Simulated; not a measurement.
# Metal on semiconductor: SiC/WS2/ZrN, part 2 of 5

Is SiC/WS2/ZrN a contact for electrons or for holes? The semiconductor is SiC zinc blende(111), undoped, with its far face capped by hydrogen, and the metal is ZrN rock salt(111), with WS2 3R layers between them (two layers in the relaxed core). After relaxation the nearest pair at the metal is Zr–S at 2.80 Å, at a slant. The common net has a side of 3.097 Å, which strains the semiconductor by +0.0 %, the layer between by -2.3 % and the metal by -4.8 %, against typed lattice constants near PBE's. The first steps treat the bulk crystals alone.

PBE+D3(BJ) DFT, plane waves, PAW files (the session's first sound run).

So far: The starting structure; Layer spacing of the electrode, electrode SiC zinc blende(111).

### Step 3. Layer spacing of the electrode, electrode ZrN rock salt(111)

System of this step: ZrN. The structure is trigonal, space group R-3m (No. 166). Conventional cell: a = 3.097 Å, b = 3.097 Å, c = 8.234 Å, α = 90.00°, β = 90.00°, γ = 120.00°. Nearest to Zr lie 6 N at 2.25 Å. Nearest to N lie 6 Zr at 2.25 Å. Farther neighbours and most contacts between anions are not listed.

The electrode is held to the junction's net and relaxed along the normal; its spacing is used for the ideal lead layers.

input.yaml reads:

```yaml
crystal:
  lattice:
    - [3.097, 0.0, 0.0]
    - [-1.5485, 2.6820806755, 0.0]
    - [0.0, 0.0, 8.2343885018]
  atoms:
    - { symbol: Zr, position: [0.0, 0.0, 0.0] }
    - { symbol: "N", position: [0.3333333333, 0.6666666667, 0.1666666667] }
    - { symbol: Zr, position: [0.6666666667, 0.3333333333, 0.3333333333] }
    - { symbol: "N", position: [0.0, 0.0, 0.5] }
    - { symbol: Zr, position: [0.3333333333, 0.6666666667, 0.6666666667] }
    - { symbol: "N", position: [0.6666666667, 0.3333333333, 0.8333333333] }
kpoints:
  mp_grid: { grid: [12, 12, 4] }
scf:
  occupations: { method: fermi_dirac, width: 0.1 }
  max_iter: 150
hamiltonian:
  xc: pbe
  dispersion: d3bj
relax:
  f_tol: 0.01
  max_steps: 40
  cell: { fix: [a, b, angles] }
```

On the command line:

```sh
dft run input.yaml --threads 4 --pin off --max-ram 16384MiB --backend cpu --events-out ev --progress --plain --runs-dir out
```

Numbers of over 12 decimals in the logs are rounded to 6 here.

What it wrote:

```text
[...]
Crystal: 6 atoms, lattice volume = 68.398 Å³
Basis set: ecut = 420 eV, 1359 PW (Γ), exchange–correlation on 48×48×120 points (8 copies of the dense FFT grid, shifted against one another)
Bands: 32, of which v1, the nominal top of the filled ones, is band 26 counted from 1 (25 counted from 0)
Symmetry: 36 space group operations
[...]
k-points: 69 of 576
[...]
SCF iter   1: F=—  HF=-13716.193807 eV  |F-HF|=—  |Δ(HF+E_count)|=         —  Δρ=2.16e-3  dr2=2.90e-3  ethr=1.77e-3  ⟨swp⟩=4.7  Hψ=8610  notcnv=0
[...]
SCF iter   6: F=-13716.191693 eV  HF=-13716.191693 eV  |F-HF|=2.47e-9  |Δ(HF+E_count)|=  7.53e-10  Δρ=3.72e-6  dr2=5.88e-9  ethr=1.96e-10  ⟨swp⟩=4.0  Hψ=6940  notcnv=0
SCF 1 converged in 6 iterations: F = -13716.191693 eV  dr2 = 5.88e-9
[...]
relax step   1: F+E_penalty+E_count = -13716.19169314 eV  Δ(F+E_penalty+E_count) = +0.000e0 eV  max|allowed force component| = 3.204e-27 eV/Å  Δτ_max = 0.0000 Å  P = +10.918 GPa  Ω = 68.398 Å³  fix = [a, b, alpha, beta, gamma]  reactions: a +18.498, b +18.498 GPa  (6 SCF iters, dr2 threshold 1.00e-7 eV, accepted)
Crystal: 6 atoms, lattice volume = 67.382 Å³
Basis set: ecut = 420 eV, 1335 PW (Γ), exchange–correlation on 48×48×120 points (8 copies of the dense FFT grid, shifted against one another)
[...]
SCF iter   5: F=-13716.196863 eV  HF=-13716.196863 eV  |F-HF|=1.14e-9  |Δ(HF+E_count)|=   1.28e-7  Δρ=1.07e-5  dr2=5.89e-8  ethr=1.18e-9  ⟨swp⟩=4.0  Hψ=7812  notcnv=0
SCF 2 converged in 5 iterations: F = -13716.196863 eV  dr2 = 5.89e-8
relax step   2: F+E_penalty+E_count = -13716.19686256 eV  Δ(F+E_penalty+E_count) = -5.169e-3 eV  max|allowed force component| = 1.655e-27 eV/Å  Δτ_max = 0.0000 Å  P = +15.716 GPa  Ω = 67.382 Å³  energy of the carried Pulay correction = +2.405e-3 eV  fix = [a, b, alpha, beta, gamma]  reactions: a +21.857, b +21.857 GPa  (5 SCF iters, dr2 threshold 6.00e-7 eV, accepted)
Crystal: 6 atoms, lattice volume = 67.836 Å³
[...]
SCF iter   4: F=-13716.200570 eV  HF=-13716.200570 eV  |F-HF|=3.76e-8  |Δ(HF+E_count)|=   8.38e-6  Δρ=2.84e-5  dr2=4.21e-7  ethr=1.18e-9  ⟨swp⟩=3.0  Hψ=9236  notcnv=0
SCF 3 converged in 4 iterations: F = -13716.200570 eV  dr2 = 4.21e-7
relax step   3: F+E_penalty+E_count = -13716.20056978 eV  Δ(F+E_penalty+E_count) = -3.707e-3 eV  max|allowed force component| = 2.830e-26 eV/Å  Δτ_max = 0.0000 Å  P = +13.523 GPa  Ω = 67.836 Å³  energy of the carried Pulay correction = +1.324e-3 eV  fix = [a, b, alpha, beta, gamma]  reactions: a +20.306, b +20.306 GPa  (4 SCF iters, dr2 threshold 6.00e-7 eV, accepted)
[...]
relax step   4: F+E_penalty+E_count = -13716.19943212 eV  Δ(F+E_penalty+E_count) = +1.138e-3 eV  max|allowed force component| = 3.277e-28 eV/Å  Δτ_max = 0.0000 Å  P = +13.496 GPa  Ω = 67.836 Å³  fix = [a, b, alpha, beta, gamma]  reactions: a +20.291, b +20.291 GPa  stress off target by 9.47e-2 GPa on what of the cell is left free  SCF on the basis re-selected at this cell (its energy is not comparable with the rows above)  (5 SCF iters)
[...]
relax step   5: F+E_penalty+E_count = -13716.19946520 eV  Δ(F+E_penalty+E_count) = -3.308e-5 eV  max|allowed force component| = 8.067e-27 eV/Å  Δτ_max = 0.0000 Å  P = +13.554 GPa  Ω = 67.824 Å³  energy of the carried Pulay correction = +2.938e-5 eV  fix = [a, b, alpha, beta, gamma]  reactions: a +20.332, b +20.332 GPa  (3 SCF iters, dr2 threshold 2.24e-8 eV, accepted)
[...]
SCF iter   4: F=-13716.199441 eV  HF=-13716.199441 eV  |F-HF|=7.28e-12  |Δ(HF+E_count)|=  5.64e-11  Δρ=2.11e-7  dr2=1.28e-11  ethr=1.00e-12  ⟨swp⟩=4.0  Hψ=7450  notcnv=0
SCF 6 converged in 4 iterations: F = -13716.199441 eV  dr2 = 1.28e-11
relax step   6: F+E_penalty+E_count = -13716.19944137 eV  Δ(F+E_penalty+E_count) = +2.384e-5 eV  max|allowed force component| = 1.187e-27 eV/Å  Δτ_max = 0.0000 Å  P = +13.554 GPa  Ω = 67.824 Å³  fix = [a, b, alpha, beta, gamma]  reactions: a +20.332, b +20.332 GPa  stress off target by 1.85e-3 GPa on what of the cell is left free  SCF on the basis re-selected at this cell (its energy is not comparable with the rows above)  (4 SCF iters)
[...]
SCF converged after 4 iterations
Free energy (F): -13716.199441 eV
[...]
Internal energy: -13716.142611 eV  (E = F + TS)
E sigma→0 (E₀):  -13716.171026 eV
Entropy (-TS):   -0.056830 eV (-9.472 meV/atom)
Fermi energy:    18.848564 eV
[...]
--- Stress (GPa, compression-positive) ---
       20.331941       0.000000       0.000000
        0.000000      20.331941      -0.000000
        0.000000      -0.000000      -0.001852
  P = ⅓ Tr σ = 13.5540 GPa (135.540 kbar)
--- Relaxed structure (4 steps of the walk, 4 accepted, 2 SCFs on fresh bases) ---
[...]
cell:  # Å, volume = 67.8240 Å³
    - [3.097000, 0, 0]
    - [-1.548500, 2.682081, 0]
    - [0, 0, 8.165268]
  atoms:
    - { symbol: Zr, position: [0, 0, 0] }
    - { symbol: N, position: [0.333333, 0.666667, 0.166667] }
    - { symbol: Zr, position: [0.666667, 0.333333, 0.333333] }
    - { symbol: N, position: [0, 0, 0.5] }
    - { symbol: Zr, position: [0.333333, 0.666667, 0.666667] }
    - { symbol: N, position: [0.666667, 0.333333, 0.833333] }
```

The job ended after 9 s (4 threads of Arm Neoverse V2, shared host; peak memory 0.46 GiB; 34 s of CPU time).

This run has no spin polarisation although its electron count is odd.

The steps of the relaxation:

```csv
step,energy less that of the first step (eV),largest force component (eV/Å),pressure (GPa),volume (Å³)
1,0.0000,0.0000,10.92,68.40
2,-0.0052,0.0000,15.72,67.38
3,-0.0089,0.0000,13.52,67.84
4*,-0.0077,0.0000,13.50,67.84
5,-0.0078,0.0000,13.55,67.82
6*,-0.0077,0.0000,13.55,67.82
```

Relaxation steps marked * repeat the geometry before them on a plane-wave basis chosen anew for their cell, so energy and pressure can jump there.

Forces are held to the 36 operations that the run works with; a distortion that breaks them can't arise in this run.

```csv
"conventional cell, symmetrised",before,after,change
a (Å),3.097,3.097,-0.0 %
b (Å),3.097,3.097,-0.0 %
c (Å),8.234,8.165,-0.8 %
volume (Å³/atom),11.40,11.30,-0.8 %
```

Final coordinates:

```xyz
6
Lattice="3.0970 0.0000 0.0000 -1.5485 2.6821 0.0000 0.0000 0.0000 8.1653" Properties=species:S:1:pos:R:3 pbc="T T T"
Zr    0.0000    0.0000    0.0000
N     0.0000    1.7881    1.3609
Zr    1.5485    0.8940    2.7218
N     0.0000    0.0000    4.0826
Zr    0.0000    1.7881    5.4435
N     1.5485    0.8940    6.8044
```

Numbers from this step:

```
free energy  : -13716.1994 eV
Fermi energy : 18.85 eV
pressure     : 13.55 GPa
```

### Step 4. Relaxing the interfaces

System of this step: SiC/WS2/ZrN. The cell holds 18 atoms: 3 C, 3 Si, 4 S, 2 W, 3 Zr, 2 N and 1 H. Its edges and angles: a = 3.097 Å, b = 3.097 Å, c = 42.286 Å, α = 90.0°, β = 90.0°, γ = 120.0°. Vacuum lies along c.

The bonds at the contact set its dipole, and with it the barrier heights, so the interface is relaxed first in a short slab. The dipole correction removes the field between the unlike outer faces.

input.yaml reads:

```yaml
crystal:
  lattice:
    - [3.097, 0.0, 0.0]
    - [-1.5485, 2.6820806755, 0.0]
    - [0.0, 0.0, 42.286210126]
  atoms:
    - { symbol: C, position: [0.0, 0.0, 0.1891869708] }
    - { symbol: Si, position: [0.33333333, 0.66666667, 0.2041378683] }
    - { symbol: C, position: [0.33333333, 0.66666667, 0.2489905606] }
    - { symbol: Si, position: [0.66666667, 0.33333333, 0.2639414581] }
    - { symbol: C, position: [0.66666667, 0.33333333, 0.3087941505] }
    - { symbol: Si, position: [0.0, 0.0, 0.3237450479] }
    - { symbol: S, position: [0.33333333, 0.66666667, 0.3923253249] }
    - { symbol: W, position: [0.0, 0.0, 0.4294532679] }
    - { symbol: S, position: [0.33333333, 0.66666667, 0.4665812109] }
    - { symbol: S, position: [0.0, 0.0, 0.5381569482] }
    - { symbol: W, position: [0.66666667, 0.33333333, 0.5752848912] }
    - { symbol: S, position: [0.0, 0.0, 0.6124128342] }
    - { symbol: Zr, position: [0.33333333, 0.66666667, 0.6809931111] }
    - { symbol: "N", position: [0.66666667, 0.33333333, 0.7134480906] }
    - { symbol: Zr, position: [0.0, 0.0, 0.7459030702] }
    - { symbol: "N", position: [0.33333333, 0.66666667, 0.7783580497] }
    - { symbol: Zr, position: [0.66666667, 0.33333333, 0.8108130292] }
    - { symbol: H, position: [0.0, 0.0, 0.1631737623] }
kpoints:
  mp_grid: { grid: [8, 8, 1] }
scf:
  occupations: { method: fermi_dirac, width: 0.1 }
  max_iter: 150
hamiltonian:
  xc: pbe
  dispersion: d3bj
efield:
  axis: 3
  dipole_correction: true
relax:
  f_tol: 0.04
  max_steps: 60
output:
  forces: true
```

What it wrote:

```text
[...]
Crystal: 18 atoms, lattice volume = 351.246 Å³
Basis set: ecut = 420 eV, 6825 PW (Γ), exchange–correlation on 48×48×576 points (8 copies of the dense FFT grid, shifted against one another)
Bands: 80, of which v1, the nominal top of the filled ones, is band 62 counted from 1 (61 counted from 0)
Symmetry: 6 space group operations
[...]
k-points: 10 of 64 (time reversal used)
[...]
SCF iter   1: F=—  HF=-40389.647962 eV  |F-HF|=—  |Δ(HF+E_count)|=         —  Δρ=1.15e-2  dr2=1.96e1  ethr=1.77e-3  p=-0.170 e·Å  D=-8.73e-2 V/Å  ΔV_dip=3.69 eV  dr2_dipole=2.48e1  V_vac-E_F(+/−)=5.49/1.81 eV  ⟨swp⟩=8.2  Hψ=3992  notcnv=0
efield: sawtooth ramp at fractional position 0.9370 (placed from the atoms, in the widest stretch of the axis that holds none; the zero of the levels goes with the place), width 0.1000; the density the first Hamiltonian is built on has a dipole p = -0.170 e·Å; the dipole correction subtracts the counter field D = -8.73e-2 V/Å, which shifts the + side's vacuum level by +3.69 eV against the − side's; the planar-averaged density in the ramp window peaks in size at 5.2e-4 e/Å³
[...]
SCF iter   2: F=—  HF=-40389.503745 eV  |F-HF|=—  |Δ(HF+E_count)|=   1.44e-1  Δρ=8.92e-3  dr2=6.69e0  ethr=1.77e-3  p=0.022 e·Å  D=1.15e-2 V/Å  ΔV_dip=-0.49 eV  dr2_dipole=8.54e0  V_vac-E_F(+/−)=4.60/5.09 eV  ⟨swp⟩=3.3  Hψ=1319  notcnv=0  defer=20
[...]
SCF iter  11: F=-40389.269010 eV  HF=-40389.269030 eV  |F-HF|=1.97e-5  |Δ(HF+E_count)|=   2.95e-6  Δρ=3.69e-5  dr2=1.73e-5  ethr=3.25e-8  p=-0.068 e·Å  D=-3.53e-2 V/Å  ΔV_dip=1.49 eV  dr2_dipole=5.59e-6  V_vac-E_F(+/−)=4.49/3.00 eV  ⟨swp⟩=4.5  Hψ=2268  notcnv=0
WARN: efield: at this solve's end the planar-averaged density reaches 1.08e-4 e/Å³ inside the ramp window [0.9133, 0.0606] (bound 1e-5 e/Å³); the window's nearer edge stands 4.34 Å from this solve's nearest atom along the axis. Its work functions, free energy, forces, stress, dipole, levels and responses can be off, and this figure does not tell by how much. The cell may have no vacuum along `efield.axis`. A short vacuum, a low `basis.ecutwfc` or `basis.ecutrho_ratio` and negative occupations (`scf.occupations.method`) can put density there. See the manual's quickstart, § The vacuum guard
SCF 1 converged in 11 iterations: F = -40389.269010 eV  dr2 = 1.73e-5
[...]
relax step   1: F+E_penalty+E_count = -40389.26901014 eV  Δ(F+E_penalty+E_count) = +0.000e0 eV  max|allowed force component| = 1.600e0 eV/Å  Δτ_max = 0.0000 Å  (11 SCF iters, dr2 threshold 4.00e-5 eV, accepted)
[...]
SCF iter   1: F=—  HF=-40389.688402 eV  |F-HF|=—  |Δ(HF+E_count)|=         —  Δρ=9.79e-3  dr2=3.63e0  ethr=2.90e-3  p=-0.068 e·Å  D=-3.53e-2 V/Å  ΔV_dip=1.49 eV  dr2_dipole=2.81e-1  V_vac-E_F(+/−)=4.50/3.01 eV  ⟨swp⟩=1.0  Hψ=3111  notcnv=0  defer=6
efield: sawtooth ramp at fractional position 0.9370 (handed on by an earlier solve), width 0.1000; the density the first Hamiltonian is built on has a dipole p = -0.068 e·Å; the dipole correction subtracts the counter field D = -3.53e-2 V/Å, which shifts the + side's vacuum level by +1.49 eV against the − side's; the planar-averaged density in the ramp window peaks in size at 7.2e-5 e/Å³
[...]
SCF iter   2: F=—  HF=-40389.638062 eV  |F-HF|=—  |Δ(HF+E_count)|=   5.03e-2  Δρ=4.63e-3  dr2=4.20e-1  ethr=2.90e-3  p=-0.109 e·Å  D=-5.60e-2 V/Å  ΔV_dip=2.37 eV  dr2_dipole=8.27e-2  V_vac-E_F(+/−)=4.37/2.01 eV  ⟨swp⟩=2.7  Hψ=1353  notcnv=0  defer=6
[...]
SCF iter   8: F=-40389.584793 eV  HF=-40389.584812 eV  |F-HF|=1.93e-5  |Δ(HF+E_count)|=   6.50e-6  Δρ=3.35e-5  dr2=2.17e-5  ethr=8.13e-8  p=-0.078 e·Å  D=-4.02e-2 V/Å  ΔV_dip=1.70 eV  dr2_dipole=3.52e-8  V_vac-E_F(+/−)=4.49/2.80 eV  ⟨swp⟩=3.6  Hψ=2704  notcnv=0
[...]
SCF 2 converged in 8 iterations: F = -40389.584793 eV  dr2 = 2.17e-5
relax step   2: F+E_penalty+E_count = -40389.58479256 eV  Δ(F+E_penalty+E_count) = -3.158e-1 eV  max|allowed force component| = 5.325e-1 eV/Å  Δτ_max = 0.1937 Å  (8 SCF iters, dr2 threshold 1.00e-4 eV, accepted)
SCF iter   1: F=—  HF=-40389.941480 eV  |F-HF|=—  |Δ(HF+E_count)|=         —  Δρ=1.19e-2  dr2=6.44e0  ethr=3.10e-3  p=-0.078 e·Å  D=-4.02e-2 V/Å  ΔV_dip=1.70 eV  dr2_dipole=7.34e-1  V_vac-E_F(+/−)=4.50/2.80 eV  ⟨swp⟩=5.2  Hψ=2539  notcnv=0  defer=6
[...]
SCF iter   9: F=-40389.781438 eV  HF=-40389.781440 eV  |F-HF|=2.48e-6  |Δ(HF+E_count)|=   1.13e-6  Δρ=1.42e-5  dr2=2.69e-6  ethr=1.44e-8  p=-0.082 e·Å  D=-4.21e-2 V/Å  ΔV_dip=1.78 eV  dr2_dipole=3.29e-7  V_vac-E_F(+/−)=4.49/2.71 eV  ⟨swp⟩=5.0  Hψ=2471  notcnv=0
[...]
SCF 3 converged in 9 iterations: F = -40389.781438 eV  dr2 = 2.69e-6
relax step   3: F+E_penalty+E_count = -40389.78143799 eV  Δ(F+E_penalty+E_count) = -1.966e-1 eV  max|allowed force component| = 4.640e-1 eV/Å  Δτ_max = 0.1937 Å  (9 SCF iters, dr2 threshold 1.77e-5 eV, accepted)
[...]
relax step   4: F+E_penalty+E_count = -40389.86029412 eV  Δ(F+E_penalty+E_count) = -7.886e-2 eV  max|allowed force component| = 1.856e-1 eV/Å  Δτ_max = 0.1919 Å  (9 SCF iters, dr2 threshold 2.39e-5 eV, accepted)
[...]
relax step   5: F+E_penalty+E_count = -40389.86502719 eV  Δ(F+E_penalty+E_count) = -4.733e-3 eV  max|allowed force component| = 6.211e-1 eV/Å  Δτ_max = 0.1032 Å  (8 SCF iters, dr2 threshold 5.51e-6 eV, accepted)
[...]
relax step   6: F+E_penalty+E_count = -40389.90820598 eV  Δ(F+E_penalty+E_count) = -4.318e-2 eV  max|allowed force component| = 2.281e-1 eV/Å  Δτ_max = 0.1533 Å  (9 SCF iters, dr2 threshold 6.17e-5 eV, accepted)
[...]
relax step   7: F+E_penalty+E_count = -40389.92532184 eV  Δ(F+E_penalty+E_count) = -1.712e-2 eV  max|allowed force component| = 1.007e-1 eV/Å  Δτ_max = 0.1950 Å  (10 SCF iters, dr2 threshold 7.01e-6 eV, accepted)
SCF iter   1: F=—  HF=-40389.929937 eV  |F-HF|=—  |Δ(HF+E_count)|=         —  Δρ=3.10e-3  dr2=2.12e-1  ethr=2.42e-3  p=-0.080 e·Å  D=-4.12e-2 V/Å  ΔV_dip=1.74 eV  dr2_dipole=1.23e-1  V_vac-E_F(+/−)=4.49/2.74 eV  ⟨swp⟩=3.0  Hψ=1449  notcnv=0  defer=12
[...]
SCF iter  10: F=-40389.926771 eV  HF=-40389.926771 eV  |F-HF|=7.63e-8  |Δ(HF+E_count)|=   6.92e-9  Δρ=1.93e-6  dr2=6.62e-8  ethr=8.13e-11  p=-0.080 e·Å  D=-4.14e-2 V/Å  ΔV_dip=1.75 eV  dr2_dipole=2.38e-8  V_vac-E_F(+/−)=4.48/2.73 eV  ⟨swp⟩=5.0  Hψ=2754  notcnv=0
[...]
SCF 8 converged in 10 iterations: F = -40389.926771 eV  dr2 = 6.62e-8
relax step   8: F+E_penalty+E_count = -40389.92677095 eV  Δ(F+E_penalty+E_count) = -1.449e-3 eV  max|allowed force component| = 3.044e-2 eV/Å  Δτ_max = 0.0419 Å  (10 SCF iters, accepted)
SCF converged after 10 iterations
Free energy (F): -40389.926771 eV
[...]
Internal energy: -40389.706457 eV  (E = F + TS)
E sigma→0 (E₀):  -40389.816614 eV
Entropy (-TS):   -0.220313 eV (-12.240 meV/atom)
Fermi energy:    7.949388 eV
Dipole field:    D = -0.041539 V/Å  (p = -0.080632 e·Å, saw-weighted, corrected)
Work function:   Φ+ = 4.4843 eV   Φ− = 2.7283 eV
Levels:          The Fermi level and band energies are counted from a zero that moves with the ramp; work functions are not
Vacuum region:   at the solve's end the planar-averaged density reaches 1.81e-5 e/Å³ inside the ramp window [0.9133, 0.0606] (bound 1e-5 e/Å³)
[...]
--- Forces (eV/Å), atoms counted from 1 ---
  atom   1  C      0.00000000    -0.00000000     0.00273787
  atom   2  Si     0.00000000     0.00000000     0.00202323
  atom   3  C     -0.00000000    -0.00000000    -0.00283227
  atom   4  Si     0.00000000     0.00000000     0.00657084
  atom   5  C      0.00000000    -0.00000000    -0.01374601
  atom   6  Si     0.00000000     0.00000000     0.00441203
  atom   7  S      0.00000000    -0.00000000    -0.02225525
  atom   8  W     -0.00000000    -0.00000000     0.01577074
  atom   9  S     -0.00000000    -0.00000000     0.02368869
  atom  10  S      0.00000000     0.00000000    -0.02826329
  atom  11  W      0.00000000    -0.00000000    -0.02303977
  atom  12  S      0.00000000    -0.00000000     0.03044199
  atom  13  Zr     0.00000000    -0.00000000     0.00409786
  atom  14  N      0.00000000     0.00000000    -0.00229268
  atom  15  Zr     0.00000000     0.00000000     0.00983512
  atom  16  N      0.00000000    -0.00000000    -0.00296441
  atom  17  Zr     0.00000000     0.00000000    -0.00267856
  atom  18  H     -0.00000000     0.00000000    -0.00154281
  max |Σ_I F_I| component: 3.67e-5 eV/Å
--- Relaxed structure (8 steps of the walk, 8 accepted, 0 SCFs on fresh bases) ---
  F+E_penalty+E_count = -40389.92677095 eV   max|allowed force component| = 3.044e-2 eV/Å
  atoms:
    - { symbol: C, position: [3.7194168784961904e-17, -1.8046835067146406e-17, 0.202214] }
    - { symbol: Si, position: [0.333333, 0.666667, 0.216241] }
    - { symbol: C, position: [0.333333, 0.666667, 0.260900] }
    - { symbol: Si, position: [0.666667, 0.333333, 0.275633] }
    - { symbol: C, position: [0.666667, 0.333333, 0.320486] }
    - { symbol: Si, position: [3.274339265893954e-17, -1.8046835067146403e-17, 0.334229] }
    - { symbol: S, position: [0.333333, 0.666667, 0.390917] }
    - { symbol: W, position: [1.4686653015593106e-17, -1.8046835067146418e-17, 0.429622] }
    - { symbol: S, position: [0.333333, 0.666667, 0.467216] }
    - { symbol: S, position: [1.1013026322154065e-17, -1.8046835067146418e-17, 0.536227] }
    - { symbol: W, position: [0.666667, 0.333333, 0.573711] }
    - { symbol: S, position: [1.827664658646152e-17, -1.8046835067146424e-17, 0.614632] }
    - { symbol: Zr, position: [0.333333, 0.666667, 0.665638] }
    - { symbol: N, position: [0.666667, 0.333333, 0.698033] }
    - { symbol: Zr, position: [-1.4275671305482983e-17, -1.8046835067147007e-17, 0.729525] }
    - { symbol: N, position: [0.333333, 0.666667, 0.761159] }
    - { symbol: Zr, position: [0.666667, 0.333333, 0.793238] }
    - { symbol: H, position: [3.697865765407678e-17, -1.8046835067146412e-17, 0.176078] }
```

Wall time 57 s (4 threads); peak memory 1.1 GiB; 3.7 min of CPU time.

The steps of the relaxation:

```
step  energy less that of the first step (eV)  largest force component (eV/Å)
   1                                   0.0000                          1.5996
   2                                  -0.3158                          0.5325
   3                                  -0.5124                          0.4640
   4                                  -0.5913                          0.1856
   5                                  -0.5960                          0.6211
   6                                  -0.6392                          0.2281
   7                                  -0.6563                          0.1007
   8                                  -0.6578                          0.0304
```

Forces are held to the 6 operations that the run works with; a distortion that breaks them can't arise in this run.

The atoms that moved most (Å):

```csv
atom,dx,dy,dz,length
Zr17,0.000,0.000,-0.743,0.743
N16,0.000,0.000,-0.727,0.727
Zr15,0.000,0.000,-0.693,0.693
N14,0.000,0.000,-0.652,0.652
Zr13,0.000,0.000,-0.649,0.649
C1,0.000,0.000,0.551,0.551
H18,0.000,0.000,0.546,0.546
Si2,0.000,0.000,0.512,0.512
```

This step gave:

| Item | Value |
| --- | --- |
| free energy | -40389.9268 eV |
| Fermi energy | 7.949 eV |

The largest force component on a free atom ends at 0.030 eV/Å. At one or more of this run's solves the program warned of density in the dipole ramp over its bound, where dipole, forces and levels can be off.

(Part 2 of 5 ends here.)

[Logs are printed without paths, hosts, clocks, repeated set-up lines and the standing remarks that a program may print on its own settings, such as how far it seeks lower states.]

[Hosts, paths, dates, database ids (printed as entryN), source tags and the programs' standing remarks are cut or masked in the printed files.]
